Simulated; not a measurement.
## TiSeS monolayer, Janus: from the cell to its phonons

Task: relax TiSeS monolayer, Janus, then find its harmonic phonons.

Main program and level: unnamed code; DFT LDA, scalar-relativistic, plane waves, PAW; PAW set soft_1.

### 1. Set-up

The cell holds 3 atoms: 1 Ti, 1 S and 1 Se. Its edges and angles: a = 3.500 Å, b = 3.500 Å, c = 20.000 Å, α = 90.0°, β = 90.0°, γ = 120.0°. It derives from TiSeS. Vacuum lies along c.

### 2. Coarse relaxation

The start is far from rest, so a relaxation with loose tolerances brings it close first.

The program solves this slab on a cell height of its own, 30.0 Å, in place of the one typed.

input.yaml reads:

```yaml
crystal:
  lattice:
    - [3.5, 0.0, 0.0]
    - [-1.75, 3.03109, 0.0]
    - [0.0, 0.0, 20.0]
  atoms:
    - { symbol: Ti, position: [0.0, 0.0, 0.5] }
    - { symbol: S, position: [0.333333, 0.666667, 0.575] }
    - { symbol: Se, position: [0.666667, 0.333333, 0.42] }
  periodic: [true, true, false]
kpoints:
  mp_grid: { grid: [6, 6, 1] }
hamiltonian:
  xc: lda
  pseudopotentials: { kind: paw, paw: { folder: soft_1 }, xc_functional: pbe }
scf:
  occupations: { method: gaussian, width: 0.1 }
output:
  forces: true
  stress: true
  eigenvalues: true
relax:
  adjacent_minimum: "off"
  f_tol: 0.05
  max_steps: 80
  cell: { stress_2d_tol: 0.02 }
```

The run is started by

```
$ dft run input.yaml --threads 4 --pin off --max-ram 16384MiB --backend cpu --events-out ev --progress --plain --runs-dir out
```

Numbers of over 12 decimals in the logs are rounded to 6 here.

Output:

```text
[...]
F+E_penalty+E_count = -8706.73816577 eV   max|allowed force component| = 1.479e-3 eV/Å   (the final SCF, on the basis selected at the relaxed cell)
  cell:  # Å, volume = 295.3414 Å³
    - [3.371602, 0.0, 0]
    - [-1.685801, 2.919893, 0]
    - [0, 0, 30.0]
  atoms:
    - { symbol: Ti, position: [2.1504661548612622e-18, 0, 0.335290] }
    - { symbol: S, position: [0.333333, 0.666667, 0.379988] }
    - { symbol: Se, position: [0.666667, 0.333333, 0.281388] }
[key lines of the parts left out:]
SCF converged after 7 iterations
Free energy (F): -8706.738166 eV
Fermi energy:    -5.656053 eV
P = ½ c Tr σ = 0.0038 N/m
```

Wall time 9.5 s (4 threads of Arm Neoverse V1, shared host); peak memory 0.55 GiB; 35 s of CPU time.

Relaxation path:

| step | energy less that of the first step (eV) | largest force component (eV/Å) | volume (Å³) |
| --- | --- | --- | --- |
| 1 | 0.0000 | 1.8086 | 318.26 |
| 2 | -0.2350 | 0.9923 | 304.94 |
| 3 | -0.3033 | 0.0636 | 296.30 |
| 4 | -0.3036 | 0.0103 | 295.10 |
| 5 | -0.3037 | 0.0013 | 295.34 |
| 6* | -0.3028 | 0.0015 | 295.34 |

Relaxation steps marked * repeat the geometry before them on a plane-wave basis chosen anew for their cell, so energy and pressure can jump there.

Forces are held to the 6 operations that the run works with; a distortion that breaks them can't arise in this run.

| cell as run | before | after | change |
| --- | --- | --- | --- |
| a (Å) | 3.500 | 3.372 | -3.7 % |
| b (Å) | 3.500 | 3.372 | -3.7 % |

The atoms that moved most (Å, along periodic axes as changes of fractional coordinates times the final cell, across vacuum about the mean position):

| atom | dx | dy | dz | length |
| --- | --- | --- | --- | --- |
| S2 | 0.000 | 0.000 | -0.100 | 0.100 |
| Ti1 | 0.000 | 0.000 | 0.059 | 0.059 |
| Se3 | 0.000 | 0.000 | 0.042 | 0.042 |

The relaxed structure:

```cif
data_structure
_symmetry_space_group_name_H-M 'P 1'
_symmetry_Int_Tables_number 1
_cell_length_a 3.3716
_cell_length_b 3.3716
_cell_length_c 30.0000
_cell_angle_alpha 90.000
_cell_angle_beta 90.000
_cell_angle_gamma 120.000
_cell_volume 295.34
loop_
_atom_site_label
_atom_site_type_symbol
_atom_site_fract_x
_atom_site_fract_y
_atom_site_fract_z
_atom_site_occupancy
Ti1 Ti 0.00000 0.00000 0.33529 1
S2 S 0.33333 0.66667 0.37999 1
Se3 Se 0.66667 0.33333 0.28139 1
```

Numbers from this step:

```yaml
gap_on_the_k_mesh: 0 eV
area_per_atom: 3.282 Å²
```

The relaxation ends with a largest force component of 0.0015 eV/Å.

### 3. Relaxation

Harmonic phonons are second derivatives at a point where the forces vanish, and they are wanted at zero stress, so atoms and cell are relaxed first.

input.yaml reads:

```yaml
crystal:
  lattice:
    - [3.3716015741, 0.0, 0.0]
    - [-1.685800787, 2.9198926146, 0.0]
    - [0.0, 0.0, 30.0]
  atoms:
    - { symbol: Ti, position: [0.0, 0.0, 0.3352903741] }
    - { symbol: S, position: [0.3333333333, 0.6666666667, 0.3799882119] }
    - { symbol: Se, position: [0.6666666667, 0.3333333333, 0.2813880807] }
  periodic: [true, true, false]
kpoints:
  mp_grid: { grid: [15, 15, 1] }
hamiltonian:
  xc: lda
  pseudopotentials: { kind: paw, paw: { folder: soft_1 }, xc_functional: pbe }
scf:
  occupations: { method: gaussian, width: 0.1 }
output:
  forces: true
  stress: true
  eigenvalues: true
  write_density: true
  write_potential: true
  elf: true
  volumetric_format: npy
relax:
  adjacent_minimum: "off"
  f_tol: 0.005
  max_steps: 80
  cell: { stress_2d_tol: 0.02 }
```

Output:

```text
[...]
Crystal: 3 atoms, lattice volume = 295.341 Å³
Basis set: ecut = 420 eV, 5825 PW (Γ)
Bands: 21, of which v1, the nominal top of the filled ones, is band 17 counted from 1 (16 counted from 0)
Symmetry: 6 space group operations
[...]
k-points: 27 of 225 (time reversal used)
[...]
SCF iter   1: F=—  HF=-8707.498837 eV  |F-HF|=—  |Δ(HF+E_count)|=         —  Δρ=2.46e-2  dr2=2.44e0  ethr=3.10e-3  ⟨swp⟩=16.1  Hψ=4876  notcnv=0
[...]
SCF iter   9: F=-8706.744900 eV  HF=-8706.744900 eV  |F-HF|=4.36e-8  |Δ(HF+E_count)|=   3.60e-7  Δρ=2.96e-6  dr2=2.71e-8  ethr=2.94e-10  ⟨swp⟩=19.7  Hψ=6047  notcnv=0
SCF 1 converged in 9 iterations: F = -8706.744900 eV  dr2 = 2.71e-8
[...]
relax step   1: F+E_penalty+E_count = -8706.74490016 eV  Δ(F+E_penalty+E_count) = +0.000e0 eV  max|allowed force component| = 8.006e-3 eV/Å  Δτ_max = 0.0000 Å  P = -0.017 N/m  Ω = 295.341 Å³  fix = [c, alpha, beta]  reactions: c -0.000 N/m  (9 SCF iters, dr2 threshold 1.00e-7 eV, accepted)
Crystal: 3 atoms, lattice volume = 295.270 Å³
[...]
SCF iter   5: F=-8706.744906 eV  HF=-8706.744906 eV  |F-HF|=1.16e-10  |Δ(HF+E_count)|=  5.64e-11  Δρ=2.27e-7  dr2=9.92e-11  ethr=1.18e-11  ⟨swp⟩=11.0  Hψ=3712  notcnv=0
SCF 2 converged in 5 iterations: F = -8706.744906 eV  dr2 = 9.92e-11
relax step   2: F+E_penalty+E_count = -8706.74490627 eV  Δ(F+E_penalty+E_count) = -6.110e-6 eV  max|allowed force component| = 2.425e-3 eV/Å  Δτ_max = 0.0004 Å  P = -0.007 N/m  Ω = 295.270 Å³  energy of the carried Pulay correction = +3.019e-6 eV  fix = [c, alpha, beta]  reactions: c -0.000 N/m  (5 SCF iters, dr2 threshold 4.01e-9 eV, accepted)
[...]
SCF iter   1: F=—  HF=-8706.744905 eV  |F-HF|=—  |Δ(HF+E_count)|=         —  Δρ=1.43e-6  dr2=1.19e-8  ethr=2.90e-7  ⟨swp⟩=5.8  Hψ=6611  notcnv=0
eigensolver tolerance schedule: the retry pair's looser diagonalisation over-reported the residual by 8270.78 of it (diagonalisation noise at 3.42 of the residual, at the tolerance the schedule requests for it); recorded, not acted on — ethr = c·dr2/N_el stays at c = 1.0e-1
SCF iter   2: F=—  HF=-8706.744904 eV  |F-HF|=—  |Δ(HF+E_count)|=   1.25e-6  Δρ=2.64e-6  dr2=6.77e-8  ethr=3.51e-11  ⟨swp⟩=6.2  Hψ=2113  notcnv=0
[...]
SCF iter   8: F=-8706.744904 eV  HF=-8706.744904 eV  |F-HF|=3.27e-11  |Δ(HF+E_count)|=  3.64e-12  Δρ=8.97e-9  dr2=5.39e-13  ethr=1.00e-12  ⟨swp⟩=13.1  Hψ=4274  notcnv=0
SCF 3 converged in 8 iterations: F = -8706.744904 eV  dr2 = 5.39e-13
relax step   3: F+E_penalty+E_count = -8706.74490399 eV  Δ(F+E_penalty+E_count) = +2.274e-6 eV  max|allowed force component| = 2.423e-3 eV/Å  Δτ_max = 0.0000 Å  P = -0.007 N/m  Ω = 295.270 Å³  fix = [c, alpha, beta]  reactions: c -0.000 N/m  stress off target by 7.45e-3 N/m on what of the cell is left free  SCF on the basis re-selected at this cell (its energy is not comparable with the rows above)  (8 SCF iters)
[...]
WARN: The output density's exchange-correlation potential varies sharply where the density is thin. Do not read a vacuum level from v_tot or v_xc, or from such a field of the output density. On a cell that repeats whose density bears no net charge and no dipole along the vacuum's axis use v_es (v_loc + v_h of the components); under efield.dipole_correction with no amplitude use v_es + v_field, which holds any externa [...]
SCF converged after 8 iterations
Free energy (F): -8706.744904 eV
[...]
Internal energy: -8706.740664 eV  (E = F + TS)
E sigma→0 (E₀):  -8706.742784 eV
Entropy (-TS):   -0.004240 eV (-1.413 meV/atom)
Fermi energy:    -5.617477 eV
[...]
--- Forces (eV/Å), atoms counted from 1 ---
  atom   1  Ti     0.00000000     0.00000000     0.00151790
  atom   2  S     -0.00000000     0.00000000    -0.00244765
  atom   3  Se    -0.00000000    -0.00000000     0.00085593
  max |Σ_I F_I| component: 7.38e-5 eV/Å
--- 2D stress c σ (N/m, compression-positive) ---
       -0.007445      -0.000000       0.000000
       -0.000000      -0.007445      -0.000000
        0.000000      -0.000000      -0.000000
  P = ½ c Tr σ = -0.0074 N/m
--- Band table (eV; the first three rows and the last of 27) ---
  k-point 0: bands = [... 13 lower, -8.2721, -7.3365, -5.1316, -5.1316, -5.0044, -5.0044, -4.6296, -1.7287]
  k-point 1: bands = [... 13 lower, -8.2568, -7.1538, -5.7424, -5.5304, -4.9217, -4.6233, -4.4035, -2.0044]
  k-point 2: bands = [... 13 lower, -8.2201, -6.9559, -6.6244, -5.9482, -4.9948, -4.2660, -4.1634, -2.4730]
  k-point 26: bands = [... 13 lower, -9.8474, -8.5092, -8.1435, -8.0029, -4.3468, -4.0535, -3.9779, -2.4116]
--- Relaxed structure (2 steps of the walk, 2 accepted, 1 SCFs on fresh bases) ---
[...]
cell:  # Å, volume = 295.2700 Å³
    - [3.371194, -2.886397674534517e-11, 0]
    - [-1.685597, 2.919539, 0]
    - [0, 0, 30.0]
  atoms:
    - { symbol: Ti, position: [0, 0, 0.335299] }
    - { symbol: S, position: [0.333333, 0.666667, 0.379992] }
    - { symbol: Se, position: [0.666667, 0.333333, 0.281375] }
```

Elapsed: 17 s, on 4 threads; peak memory 0.63 GiB; 68 s of CPU time.

Little changed from the start: no atom moved by 0.005 Å and no cell edge by 0.1 %.

This step gave:

```
area per atom : 3.281 Å²
```

ELF in the ac plane at fractional y = 0.000, with atoms of Ti within 0.2 Å of it. It is the smooth field of the valence electrons, not physical close to the nuclei.

Ten even steps from '_' (0.00) to '@' (0.77), each cell a mean:
```
__________________________________
__________________________________
__________________________________
__________________________________
__________________________________
__________________________________
__________________________________
__________________________________
__________________________________
__________________________________
__________________________________
__________________________________
__________________________________
__________..::--------::..________
____..--++##@@@@@@@@@@@@##++--..__
******++----==********==----++****
============++**####**++==========
....::--++##%%@@@@@@@@%%##++--::..
________....::--====--::....______
__________________________________
__________________________________
__________________________________
__________________________________
__________________________________
```
Columns run along a (3.4 Å), rows up along c (30.0 Å). Atoms in or near the plane, at fractional coordinates: Ti at (0.00, 0.34).

Valence density in the ac plane at fractional y = 0.000, with atoms of Ti within 0.2 Å of it. It is the smooth field of the valence electrons, not physical close to the nuclei.

Ten steps, logarithmic in the rise over the least value, from '0' (0.00 × 1e0 e/Å³) to '9' (6.12 × 1e0 e/Å³), each cell a mean:
```
00000000000000000
00000000000000000
00000000000000000
00000000000000000
00000000000000000
00000000000000000
00000000000000000
00000000000000000
00000000000000000
00000000000000000
00000000000000000
00000000000000000
00000000000000000
00000000000000000
11222333443332221
99875433333345789
88754333333334578
11122334444332211
00000000000000000
00000000000000000
00000000000000000
00000000000000000
00000000000000000
00000000000000000
```
Columns run along a (3.4 Å), rows up along c (30.0 Å). Atoms in or near the plane, at fractional coordinates: Ti at (0.00, 0.34).

Electrostatic potential energy in the ac plane at fractional y = 0.000, with atoms of Ti within 0.2 Å of it. With pseudopotentials it is smooth inside the atoms' cores, unlike the true potential.

Ten even steps from '_' (-17 eV) to '@' (0 eV), each cell a mean:
```
@@@@@@@@@@@@@@@@@@@@@@@@@@@@@@@@@@
@@@@@@@@@@@@@@@@@@@@@@@@@@@@@@@@@@
@@@@@@@@@@@@@@@@@@@@@@@@@@@@@@@@@@
@@@@@@@@@@@@@@@@@@@@@@@@@@@@@@@@@@
@@@@@@@@@@@@@@@@@@@@@@@@@@@@@@@@@@
@@@@@@@@@@@@@@@@@@@@@@@@@@@@@@@@@@
@@@@@@@@@@@@@@@@@@@@@@@@@@@@@@@@@@
@@@@@@@@@@@@@@@@@@@@@@@@@@@@@@@@@@
@@@@@@@@@@@@@@@@@@@@@@@@@@@@@@@@@@
@@@@@@@@@@@@@@@@@@@@@@@@@@@@@@@@@@
@@@@@@@@@@@@@@@@@@@@@@@@@@@@@@@@@@
@@@@@@@@@@@@@@@@@@@@@@@@@@@@@@@@@@
@@@@@@@@@@@@@@@@@@@@@@@@@@@@@@@@@@
@@@@@@@@@@@@@@@@@@@@@@@@@@@@@@@@@@
%%%%%%%%%%####**++++**####%%%%%%%%
________..::++********++::..______
......::--==++++++++++++==--::....
%%%%%%%%%%##**++====++**##%%%%%%%%
@@@@@@@@@@@@@@@@@@@@@@@@@@@@@@@@@@
@@@@@@@@@@@@@@@@@@@@@@@@@@@@@@@@@@
@@@@@@@@@@@@@@@@@@@@@@@@@@@@@@@@@@
@@@@@@@@@@@@@@@@@@@@@@@@@@@@@@@@@@
@@@@@@@@@@@@@@@@@@@@@@@@@@@@@@@@@@
@@@@@@@@@@@@@@@@@@@@@@@@@@@@@@@@@@
```
Columns run along a (3.4 Å; values clipped at the 3rd and 97th percentile), rows up along c (30.0 Å). Atoms in or near the plane, at fractional coordinates: Ti at (0.00, 0.34).

### 4. Relaxing to small forces for the phonons

Phonons need a cell at rest on their own settings, so the relaxation is repeated with tight tolerances on forces and stress, using the mesh and the filling of the phonon run that follows.

input.yaml reads:

```yaml
crystal:
  lattice:
    - [3.3711937408, 0.0, 0.0]
    - [-1.6855968704, 2.9195394206, 0.0]
    - [0.0, 0.0, 30.0]
  atoms:
    - { symbol: Ti, position: [0.0, 0.0, 0.3352992022] }
    - { symbol: S, position: [0.3333333333, 0.6666666667, 0.3799919781] }
    - { symbol: Se, position: [0.6666666667, 0.3333333333, 0.2813754864] }
  periodic: [true, true, false]
kpoints:
  mp_grid: { grid: [18, 18, 1] }
hamiltonian:
  xc: lda
  pseudopotentials: { kind: paw, paw: { folder: soft_1 }, xc_functional: pbe }
scf:
  occupations: { method: methfessel_paxton, width: 0.2 }
output:
  forces: true
  stress: true
  eigenvalues: true
relax:
  adjacent_minimum: "off"
  f_tol: 0.001
  max_steps: 60
  cell: { stress_2d_tol: 0.002 }
```

Output:

```text
[...]
Crystal: 3 atoms, lattice volume = 295.270 Å³
Basis set: ecut = 420 eV, 5825 PW (Γ)
Bands: 21, of which v1, the nominal top of the filled ones, is band 17 counted from 1 (16 counted from 0)
Symmetry: 6 space group operations
[...]
k-points: 37 of 324 (time reversal used)
[...]
k-point 36: bands = [... 13 lower, -9.8465, -8.5071, -8.1427, -8.0012, -4.3499, -4.0534, -3.9763, -2.4119]
--- Relaxed structure (4 steps of the walk, 4 accepted, 1 SCFs on fresh bases) ---
[...]
cell:  # Å, volume = 295.4045 Å³
    - [3.371961, 0, 0]
    - [-1.685981, 2.920204, 0]
    - [0, 0, 30.0]
  atoms:
    - { symbol: Ti, position: [0, 0, 0.335302] }
    - { symbol: S, position: [0.333333, 0.666667, 0.379958] }
    - { symbol: Se, position: [0.666667, 0.333333, 0.281407] }
[key lines of the parts left out:]
SCF converged after 9 iterations
Free energy (F): -8706.742051 eV
Fermi energy:    -5.599238 eV
P = ½ c Tr σ = -0.0003 N/m
```

Run time: 34 s. Hardware: 4 threads; peak memory 0.67 GiB; 2.2 min of CPU time.

Little changed from the start: no atom moved by 0.005 Å and no cell edge by 0.1 %.

Numbers from this step:

| Quantity | Value |
| --- | --- |
| area per atom | 3.282 Å² |

The largest force component left is 0.090 meV/Å, within the tolerances set.

### 5. Linear response at the zone centre

The zone centre comes first: it holds the modes that light can see, as far as symmetry allows. No field response is asked, since the mesh shows no gap.

input.yaml, the sections that differ from step 4:

```yaml
crystal:
  lattice:
    - [3.3719613617, 0.0, 0.0]
    - [-1.6859806809, 2.9202041998, 0.0]
    - [0.0, 0.0, 30.0]
  atoms:
    - { symbol: Ti, position: [0.0, 0.0, 0.3353018102] }
    - { symbol: S, position: [0.3333333333, 0.6666666667, 0.3799582103] }
    - { symbol: Se, position: [0.6666666667, 0.3333333333, 0.2814066462] }
  periodic: [true, true, false]
output:
  eigenvalues: true
phonons:
  method: dfpt
# kpoints, hamiltonian, scf: as in step 4
# relax: removed
```

Output:

```text
[...]
Crystal: 3 atoms, lattice volume = 295.404 Å³
Basis set: ecut = 420 eV, 5825 PW (Γ), exchange–correlation on 48×48×432 points (8 copies of the dense FFT grid, shifted against one another)
Bands: 21, of which v1, the nominal top of the filled ones, is band 17 counted from 1 (16 counted from 0)
Symmetry: 6 space group operations
k-points: 91 of 324 (irreducible under 2 space group operations, time reversal used)
[...]
SCF iter   1: F=—  HF=-8707.496614 eV  |F-HF|=—  |Δ(HF+E_count)|=         —  Δρ=2.47e-2  dr2=2.44e0  ethr=3.10e-3  ⟨swp⟩=15.1  Hψ=16068  notcnv=0
[...]
SCF iter  13: F=-8706.742025 eV  HF=-8706.742025 eV  |F-HF|=1.29e-10  |Δ(HF+E_count)|=   1.53e-9  S|Δr|=    0.00e0  Δρ=1.63e-8  dr2=1.05e-12  ethr=1.00e-12  ⟨swp⟩=13.6  Hψ=13531  notcnv=0
SCF 1 converged in 13 iterations: F = -8706.742025 eV  dr2 = 1.05e-12
[...]
DFPT response loops at Γ: preconditioner auto → none (partly filled bands, converged f_vac=0.774); β = 0.50; Broyden in place of MSR1
SCF converged after 13 iterations
[...]
Free energy (F): -8706.742025 eV
[...]
Internal energy: -8706.741841 eV  (E = F + TS)
E sigma→0 (E₀):  -8706.741979 eV
Entropy (-TS):   -0.000184 eV (-0.061 meV/atom)
Fermi energy:    -5.599267 eV
[...]
--- Band table (eV; the first three rows and the last of 91) ---
  k-point 0: bands = [... 13 lower, -8.2765, -7.3328, -5.1324, -5.1324, -5.0063, -5.0063, -4.6268, -1.7268]
  k-point 1: bands = [... 13 lower, -8.2657, -7.1967, -5.6071, -5.4575, -4.9198, -4.6933, -4.4514, -1.9281]
  k-point 2: bands = [... 13 lower, -8.2377, -6.9790, -6.3431, -5.8174, -4.9608, -4.3735, -4.2294, -2.3260]
  k-point 90: bands = [... 13 lower, -8.8760, -8.5443, -8.1705, -7.5370, -4.6455, -4.1369, -3.7810, -2.7491]
--- Phonons (Γ-DFPT): 6 representative perturbations + reference, on 91 of 324 k-points (Σ response iterations 29) ---
  k mesh reduced under 2 symmetry operations, with k and −k counted as one. Each operation leaves every solved perturbation unchanged. A smaller set is not used because it would not reduce the number of displacements times k-points to solve
  ASR residual: 2.564e-5 → 0.000e0 eV/Å²; symmetrization residual: 2.187e-5 eV/Å²
  ASR residual per site (eV/Å²): 2.56e-5 2.04e-5 1.17e-5
  Γ frequencies (cm⁻¹): 0.00 0.00 0.00 137.98 137.98 243.14 243.14 250.02 377.48
  non-analytic LO–TO correction: not included (Born effective charges unavailable; polar crystals: no LO–TO splitting at Γ)
```

It took 2.1 min on 4 threads; peak memory 2.1 GiB.

Numbers from this step:

```yaml
sum_rule_residual_before_enforcement: 2.56e-5 eV/Å²
point_group: 3m
highest_optical_mode_at_the_zone_centre_no_lo_to_term: 377.5 cm⁻¹
lowest_optical_zone_centre_mode: 138.0 cm⁻¹
```

Patterns of degenerate modes are one choice out of their space. Modes at Γ, with each element's share of the kinetic energy:

| mode | frequency (cm⁻¹) | symmetry | Ti % | S % | Se % |
| --- | --- | --- | --- | --- | --- |
| 1 | 0.0 | acoustic | 30 | 20 | 50 |
| 2 | 0.0 | acoustic | 30 | 20 | 50 |
| 3 | 0.0 | acoustic | 30 | 20 | 50 |
| 4 | 138.0 | E | 46 | 7 | 48 |
| 5 | 138.0 | E | 46 | 7 | 48 |
| 6 | 243.1 | E | 24 | 73 | 3 |
| 7 | 243.1 | E | 24 | 73 | 3 |
| 8 | 250.0 | A1 | 15 | 37 | 48 |
| 9 | 377.5 | A1 | 55 | 43 | 3 |

Displacements in mode 4 (138.0 cm⁻¹), the largest set to 1:
```
Ti1 -0.11 -1.00  0.00
S2  -0.05 -0.47  0.00
Se3  0.09  0.79  0.00
```

Displacements in mode 9 (377.5 cm⁻¹), the largest set to 1:
```
Ti1  0.00  0.00  0.93
S2   0.00  0.00 -1.00
Se3  0.00  0.00 -0.16
```

Before it was imposed, the acoustic sum rule was missed by 2.6e-5 eV/Å². Small misses are needed for a sound result but don't prove that mesh and cutoff are converged. The lowest optical mode is real, 138 cm⁻¹.

(Part 1 of 2 ends here.)

[Logs are printed without paths, hosts, clocks, repeated set-up lines and the standing remarks that a program may print on its own settings, such as how far it seeks lower states.]

[Hosts, paths, dates, database ids (printed as entryN), source tags and the programs' standing remarks are cut or masked in the printed files.]
